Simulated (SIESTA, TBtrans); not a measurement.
# 1,3-propanediamine between adatoms on two Ag(111) faces, 3 x 3 cell: electron transport, part 3 of 3

A study of how the conductance of 1,3-propanediamine between adatoms on two Ag(111) faces, 3 x 3 cell changes with the level of theory. The current runs along the third cell vector; the first and last atoms are layers of the leads.

SIESTA 5.4.2 and TBtrans 5.4.2; PBE, numerical atomic orbitals (DZP), PseudoDojo norm-conserving files converted to PSML; other levels are named step by step (the session's first sound run).

So far, conductance (G₀): step 4 (transmission at zero bias, case PBE, DZP) 0.00298. Also open channels of the lead: step 4 7.69.

## 5. The junction at zero bias, case basis SZP

This step: PBE, numerical atomic orbitals (SZP), PseudoDojo norm-conserving files converted to PSML; periodic run of the junction (SIESTA 5.4.2).

Changed here: basis SZP. A smaller basis is cheaper as a rule and a larger one more complete; the conductance shows what that is worth. The electrode was run again at this level first.

The input, DEV.fdf:

```
SystemLabel DEV
NumberOfAtoms 89
NumberOfSpecies 4
%block ChemicalSpeciesLabel
  1 47 Ag
  2 1 H
  3 7 N
  4 6 C
%endblock ChemicalSpeciesLabel
LatticeConstant 1.0 Ang
%block LatticeVectors
  8.803479 0.000000 0.000000
  4.401740 7.624037 0.000000
  0.000000 0.000000 29.887544
%endblock LatticeVectors
AtomicCoordinatesFormat Ang
%block AtomicCoordinatesAndAtomicSpecies
  0.000000 0.000000 1.198002 1
  1.467247 2.541346 1.198002 1
  2.934493 5.082691 1.198002 1
  2.934493 0.000000 1.198002 1
  4.401740 2.541346 1.198002 1
  5.868986 5.082691 1.198002 1
  5.868986 0.000000 1.198002 1
  7.336233 2.541346 1.198002 1
  8.803479 5.082691 1.198002 1
  1.467247 0.847115 3.594005 1
  2.934493 3.388461 3.594005 1
  4.401740 5.929806 3.594005 1
  4.401740 0.847115 3.594005 1
  5.868986 3.388461 3.594005 1
  7.336233 5.929806 3.594005 1
  7.336233 0.847115 3.594005 1
  8.803479 3.388461 3.594005 1
  10.270726 5.929806 3.594005 1
  2.934493 1.694230 5.990009 1
  4.401740 4.235576 5.990009 1
  5.868986 6.776922 5.990009 1
  5.868986 1.694230 5.990009 1
  7.336233 4.235576 5.990009 1
  8.803479 6.776922 5.990009 1
  8.803479 1.694230 5.990009 1
  10.270726 4.235576 5.990009 1
  11.737973 6.776922 5.990009 1
  4.401740 2.541346 8.146412 1
  3.570338 1.121197 10.079967 2
  2.756157 2.531352 10.079970 2
  3.694602 2.133063 10.081156 3
  5.406651 2.102815 11.276573 2
  4.524389 3.630887 11.276575 2
  4.403354 2.542274 11.289353 4
  3.528504 1.017526 12.547768 2
  2.645460 2.546952 12.547768 2
  3.651703 2.108292 12.547768 4
  4.403355 2.542273 13.806183 4
  4.524391 3.630886 13.818961 2
  5.406652 2.102813 13.818964 2
  3.694601 2.133064 15.014381 3
  2.756157 2.531354 15.015567 2
  3.570335 1.121198 15.015569 2
  4.401740 2.541346 16.949124 1
  1.467247 0.847115 19.105527 1
  2.934493 3.388461 19.105527 1
  4.401740 5.929806 19.105527 1
  4.401740 0.847115 19.105527 1
  5.868986 3.388461 19.105527 1
  7.336233 5.929806 19.105527 1
  7.336233 0.847115 19.105527 1
  8.803479 3.388461 19.105527 1
  10.270726 5.929806 19.105527 1
  2.934493 1.694230 21.501531 1
  4.401740 4.235576 21.501531 1
  5.868986 6.776922 21.501531 1
  5.868986 1.694230 21.501531 1
  7.336233 4.235576 21.501531 1
  8.803479 6.776922 21.501531 1
  8.803479 1.694230 21.501531 1
  10.270726 4.235576 21.501531 1
  11.737973 6.776922 21.501531 1
  0.000000 0.000000 23.897535 1
  1.467247 2.541346 23.897535 1
  2.934493 5.082691 23.897535 1
  2.934493 0.000000 23.897535 1
  4.401740 2.541346 23.897535 1
  5.868986 5.082691 23.897535 1
  5.868986 0.000000 23.897535 1
  7.336233 2.541346 23.897535 1
  8.803479 5.082691 23.897535 1
  1.467247 0.847115 26.293538 1
  2.934493 3.388461 26.293538 1
  4.401740 5.929806 26.293538 1
  4.401740 0.847115 26.293538 1
  5.868986 3.388461 26.293538 1
  7.336233 5.929806 26.293538 1
  7.336233 0.847115 26.293538 1
  8.803479 3.388461 26.293538 1
  10.270726 5.929806 26.293538 1
  2.934493 1.694230 28.689542 1
  4.401740 4.235576 28.689542 1
  5.868986 6.776922 28.689542 1
  5.868986 1.694230 28.689542 1
  7.336233 4.235576 28.689542 1
  8.803479 6.776922 28.689542 1
  8.803479 1.694230 28.689542 1
  10.270726 4.235576 28.689542 1
  11.737973 6.776922 28.689542 1
%endblock AtomicCoordinatesAndAtomicSpecies
XC.Functional GGA
XC.Authors PBE
PAO.BasisSize SZP
PAO.EnergyShift 0.01 Ry
PAO.SplitNorm 0.15
Mesh.Cutoff 300 Ry
ElectronicTemperature 300 K
Spin non-polarized
MaxSCFIterations 200
SCF.MustConverge true
SCF.DM.Tolerance 0.0001
SCF.H.Tolerance 0.001 eV
SCF.Mixer.Method Pulay
SCF.Mixer.Weight 0.05
SCF.Mixer.History 10
WriteMullikenPop 1
%block kgrid.MonkhorstPack
  4 0 0 0.0
  0 4 0 0.0
  0 0 2 0.0
%endblock kgrid.MonkhorstPack
%block TS.Elecs
  Left
  Right
%endblock TS.Elecs
%block TS.Elec.Left
  HS ELEC.TSHS
  chemical-potential Left
  semi-inf-direction -A3
  electrode-position 1
  bulk false
  Eta 0.0001 eV
  Out-of-core true
  tbt.Out-of-core false
%endblock TS.Elec.Left
%block TS.Elec.Right
  HS ELEC.TSHS
  chemical-potential Right
  semi-inf-direction +A3
  electrode-position end -1
  bulk false
  Eta 0.0001 eV
  Out-of-core true
  tbt.Out-of-core false
%endblock TS.Elec.Right
%block TS.ChemPots
  Left
  Right
%endblock TS.ChemPots
%block TS.ChemPot.Left
  mu V/2
  contour.eq
    begin
      C-Left
      T-Left
    end
%endblock TS.ChemPot.Left
%block TS.Contour.C-Left
  part circle
  from -110.0 eV + V/2 to -10 kT + V/2
  points 40
  method g-legendre
%endblock TS.Contour.C-Left
%block TS.Contour.T-Left
  part tail
  from prev to inf
  points 10
  method g-fermi
%endblock TS.Contour.T-Left
%block TS.ChemPot.Right
  mu -V/2
  contour.eq
    begin
      C-Right
      T-Right
    end
%endblock TS.ChemPot.Right
%block TS.Contour.C-Right
  part circle
  from -110.0 eV - V/2 to -10 kT - V/2
  points 40
  method g-legendre
%endblock TS.Contour.C-Right
%block TS.Contour.T-Right
  part tail
  from prev to inf
  points 10
  method g-fermi
%endblock TS.Contour.T-Right
TS.Elecs.Neglect.Principal true
TS.Contours.Eq.Pole 2.5 eV
%block TS.Contours.nEq
  neq
%endblock TS.Contours.nEq
%block TS.Contour.nEq.neq
  part line
  from -|V|/2 - 5 kT to |V|/2 + 5 kT
  delta 0.02 eV
  method mid-rule
%endblock TS.Contour.nEq.neq
SaveElectrostaticPotential true
DM.UseSaveDM true
SolutionMethod diagon
TS.HS.Save true
```

On the command line:

```
> OMP_NUM_THREADS=1 mpirun -n 4 siesta DEV.fdf > szp.scf0.out
```

What it wrote:

```text
[...]
initatomlists: Number of atoms, orbitals, and projectors:     89  1047  1422
siesta: k-grid: Number of k-points = 23
Attempting to read DM from file... Failed...
InitMesh: MESH = 80 x 80 x 320 = 2048000
[...]
iscf     Eharris(eV)        E_KS(eV)     FreeEng(eV)     dDmax    Ef(eV) dHmax(eV)
[...]
scf:   21  -313245.309142  -313245.309136  -313245.388223  0.000038 -2.215543  0.001580
   scf:   22  -313245.309178  -313245.309157  -313245.388225  0.000073 -2.215698  0.001704
   scf:   23  -313245.309165  -313245.309161  -313245.388226  0.000022 -2.215749  0.001499
   scf:   24  -313245.309205  -313245.309183  -313245.388227  0.000087 -2.215833  0.000251
[...]
SCF Convergence by DM+H criterion
max |DM_out - DM_in|         :     0.0000865414
max |H_out - H_in|      (eV) :     0.0002506245
SCF cycle converged after 24 iterations
siesta:         Total = -313245.309183
siesta:         Fermi =      -2.215833
dhscf: Vacuum level (max, mean) =    0.467772   -0.267967 eV
Job completed
```

It took 15 min on 4 MPI ranks of Arm Neoverse V1, shared host; peak memory 1.5 GiB.

Numbers from this step:

| Quantity | Value |
| --- | --- |
| free energy | -313245.3882 eV |
| Fermi energy | -2.216 eV |
| orbitals | 1047 |

The largest force on an atom between the electrode layers is 2.2 eV/Å, so this geometry lies well off its minimum at this level.

## 6. T(E) at 0 V, case basis SZP

This step: PBE, numerical atomic orbitals (SZP), PseudoDojo norm-conserving files converted to PSML; Hamiltonian of the periodic cell between leads' self-energies (TBtrans 5.4.2).

The input, TBT.fdf:

```
TS.Voltage 0 eV
TBT.HS DEV.TSHS
%block TBT.k
  4 0 0 0.0
  0 4 0 0.0
  0 0 1 0.0
%endblock TBT.k
%block TBT.Contour.line
  from -1.02 eV to 1.02 eV
  delta 0.04 eV
  method mid-rule
%endblock TBT.Contour.line
TBT.T.Bulk true
TBT.DOS.Gf true
TBT.T.Eig 3
TBT.Elecs.Eta 0.0001 eV
%include DEV.fdf
```

On the command line:

```
> OMP_NUM_THREADS=1 mpirun -n 4 tbtrans TBT.fdf > szp.tbt0.out
```

What it wrote:

```text
[set-up: chosen lines alone; mixer, timer, moment and ruler lines and repeats of a warning are left out throughout]
                           *  WELCOME TO TBtrans  *
reinit: Reading from file TBT.fdf
reinit: System Label: DEV
tbt: Number of transport k-points = 10
tbt: Electronic temperature (reference)             =  300.0000 K
tbt: No applied bias
tbt:           >> Electrodes <<
tbt: >> Left
tbt:   Chemical shift                               =    0.000000 eV
tbt:   Electronic temperature                       =  300.000000 K
[...]
tbt:   Electronic temperature                       =  300.000000 K
tbt:   Electrode self-energy imaginary Eta          =  0.1000E-03 eV
ts:              >> TBtrans contour <<
 Left principal cell is perfect!
 Right principal cell is perfect!
Region (35): [A]-device
  [ 28 -- 62 ]
  [ 1 -- 27 ]
  [ 28 -- 37 ]
  [ 63 -- 89 ]
  [ 44 -- 62 ]
Region (3): [TRI] device region
tbt: [memory] sum of electrode and sparse: 32.503 MB
tbt: Estimated file size of DEV.TBT.nc: 2.061 MB
[...]
Currents (ensure entire Fermi function window):
Left -> Right, V [V] / I [A]:  0.00000     V /  0.00000     A
Left -> Right, V [V] / P [W]:  0.00000     V /  0.00000     W
```

Wall time 10 min (4 MPI ranks); peak memory 0.42 GiB.

Numbers from this step:

* transmission at the Fermi level: 0.002121
* conductance: 0.002143 G₀

One spin. Table of transmission by energy, zero at the Fermi level:

```csv
energy (eV),transmission
-1.000,0.00180
-0.960,0.00180
-0.880,0.00181
-0.840,0.00182
-0.800,0.00184
-0.720,0.00187
-0.680,0.00189
-0.640,0.00191
-0.560,0.00197
-0.520,0.00201
-0.440,0.00204
-0.400,0.00207
-0.360,0.00211
-0.280,0.00220
-0.240,0.00229
-0.200,0.00252
-0.160,0.00282
-0.120,0.00230
-0.080,0.00212
-0.040,0.00210
0.000,0.00212
0.040,0.00216
0.080,0.00222
0.120,0.00229
0.200,0.00251
0.240,0.00272
0.280,0.00313
0.320,0.00316
0.360,0.00164
0.400,0.00139
0.440,0.00134
0.520,0.00137
0.560,0.00140
0.640,0.00149
0.680,0.00154
0.720,0.00159
0.800,0.00172
0.840,0.00179
0.880,0.00187
0.960,0.00204
1.000,0.00215
```

The conductance is 0.00214 G0, 28 % under that of the case PBE, DZP. At the Fermi level one eigenchannel carries it, with T = 0.0021 (means over the transverse mesh).

## 7. The ladder of levels

This step: transmission of one junction over levels of basis, functional and code, with cost (SIESTA post-processed).

The levels are set side by side. They share one geometry, unless a row names other leads, so they differ by the settings that each row names.

Times from shared hosts. Ladder, by row:

```csv
level,program,"T at E_F, sum over listed spins",conductance (G0),r.m.s. of T(E) from the first row,"core-minutes, all zero-bias steps"
"PBE, DZP",TBtrans,0.002962,0.002981,0,294.8
basis SZP,TBtrans,0.002121,0.002143,9.57e-4,107.6
```

1e-10 stands for smaller values and for energies where a level's lead has no channel. Transmission against energy, zero at the Fermi level:

```csv
energy (eV),"PBE, DZP",basis SZP
-1.000,0.00310,0.00180
-0.960,0.00307,0.00180
-0.880,0.00304,0.00181
-0.840,0.00304,0.00182
-0.800,0.00303,0.00184
-0.720,0.00304,0.00187
-0.680,0.00305,0.00189
-0.640,0.00306,0.00191
-0.560,0.00312,0.00197
-0.520,0.00315,0.00201
-0.440,0.00317,0.00204
-0.400,0.00320,0.00207
-0.360,0.00325,0.00211
-0.280,0.00351,0.00220
-0.240,0.00463,0.00229
-0.200,0.00383,0.00252
-0.120,0.00293,0.00230
-0.080,0.00290,0.00212
-0.040,0.00292,0.00210
0.000,0.00296,0.00212
0.040,0.00302,0.00216
0.080,0.00311,0.00222
0.120,0.00322,0.00229
0.200,0.00369,0.00251
0.240,0.00440,0.00272
0.280,0.00398,0.00313
0.360,0.00163,0.00164
0.400,0.00156,0.00139
0.440,0.00155,0.00134
0.520,0.00157,0.00137
0.560,0.00158,0.00140
0.640,0.00163,0.00149
0.680,0.00166,0.00154
0.720,0.00169,0.00159
0.800,0.00177,0.00172
0.840,0.00181,0.00179
0.880,0.00185,0.00187
0.960,0.00195,0.00204
1.000,0.00201,0.00215
```

## 8. Results

* conductance, PBE, DZP: 0.00298 G₀
* conductance, basis SZP: 0.00214 G₀

What this shows: The conductance is 0.00298 G0 by PBE, DZP and spans 0.00214 (basis SZP) to 0.00298 G0 (PBE, DZP) over the 2 levels of the ladder counted here; side tests aren't counted. So the choice matters moderately. Among rungs that give a conductance the cost spans 108 to 295 core-minutes on shared hosts, where costs within about 30 % count as alike and the number of cycles enters too; no other level comes within 10 % of the conductance by PBE, DZP. The geometry stands as built, unrelaxed; at zero bias the first case bears forces up to 1.7 eV/Å on atoms away from the electrode layers. Semilocal functionals misplace molecular levels, as a rule towards the Fermi level. The lower face lies in the electrode layer itself, so the junction's own Hamiltonian is kept there and the leads enter by their self-energies alone. The transverse mesh and the energy step were not refined, so the conductance is not shown to be converged. Of the session's 7 records, 1 is not shown: repeated electrode runs and relaxations, cycles of the same form as earlier ones, some side tests of settings, or summaries that rest on unsound runs.

[Logs are printed without paths, hosts, clocks, repeated set-up lines and the standing remarks that a program may print on its own settings, such as how far it seeks lower states.]

[Hosts, paths, dates, database ids (printed as entryN), source tags and the programs' standing remarks are cut or masked in the printed files.]

[The hand estimate by Mott's formula is printed only where it lies within 25 % of the full integral.]
